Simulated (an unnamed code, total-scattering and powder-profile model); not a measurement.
## Cell from a noisy scan: Zn2NiS4

Simulated profile: kinematic lines, pseudo-Voigt shape with a Gaussian part from the instrument and a Lorentzian part 0.9λ/(D cos θ) + 4ε tan θ from the sample; no absorption or asymmetry.

Set-up: Cu Kα1+Kα2 X-rays, λ = 1.5406 Å (Kα1); 5° to 80° in steps of 0.02°; instrument width H² = U tan²θ + V tan θ + W with U = 0.0183, V = -0.00413, W = 0.0112 deg²; strongest peak 3000 counts, Poisson noise, background 0.5 % of it at low angle. The phase is pure Zn2NiS4. A made-up structure: cell and coordinates come from a PBE relaxation of a made-up starting structure. Peaks picked from the smoothed scan:

```
2θ (°)  height  FWHM (°)
15.384    62.9     0.116
20.486     4.1     0.121
26.932   100.0     0.143
30.096    20.1     0.152
31.150     2.5     0.140
38.445    81.8     0.176
41.615    23.6     0.213
43.773    62.7     0.192
47.360     1.1     0.248
49.561     7.8     0.183
55.485    20.8     0.229
57.940     3.8     0.139
59.638    36.6     0.260
62.718    10.0     0.196
64.686     1.9     0.182
71.621     3.9     0.187
73.213     8.2     0.165
75.818     1.1     0.144
77.837     3.4     0.189
```

Picked widths are read at half the prominence, so those of peaks with close neighbours or at the end of the range are artefacts. Each line has a Kα2 partner, which isn't picked apart here.

Q: What cell do the peaks give, and how far can it be trusted?

On tetragonal axes (1/d² = (h² + k²)/a² + l²/c²) the peaks free of neighbours at other d are 15.384° = 002, 20.486° = 101, 26.932° = 110, 30.096° = 103, 31.150° = 112, 38.445° = 200, 43.773° = 105, 49.561° = 213, 55.485° = 220, 57.940° = 222, 59.638° = 215, 73.213° = 305. Least squares on the picked positions gives a = 4.6802 Å, c = 11.5157 Å, r.m.s. 0.0088° in 2θ. The other picked peaks are weak, overlap or lie at the end of the range, and are left out of the fit. Where Kα1 and Kα2 aren't resolved the maximum lies above the Kα1 position, which biases the cell low.

The simulation used a = 4.6808 Å, c = 11.5172 Å in I4/mmm, with microstrain 0.0002; 30 lines above 0.2 % of the strongest lie in the range and 19 maxima were picked. The fitted edges miss the true ones by up to 0.0015 Å.

All indices obey h+k+l=2n, so the lattice is body-centred (I). The space group sets no further condition on zones or rows. Absences alone leave I4, I-4, I4/m, I422, I4mm, I-4m2, I-42m and I4/mmm; intensities must choose among them.

Cost of the run (unnamed code, cell relaxation, PBE, spin-polarised, Zn2NiS4, 7 atoms, k-mesh 9×9×9, cutoff 420 eV): 3.1 min of wall time on 4 threads of Intel Xeon Platinum 8488C (Sapphire Rapids), shared host.

[Logs are printed without paths, hosts, clocks, repeated set-up lines and the standing remarks that a program may print on its own settings, such as how far it seeks lower states.]

[A formula made up here can match a known compound.]
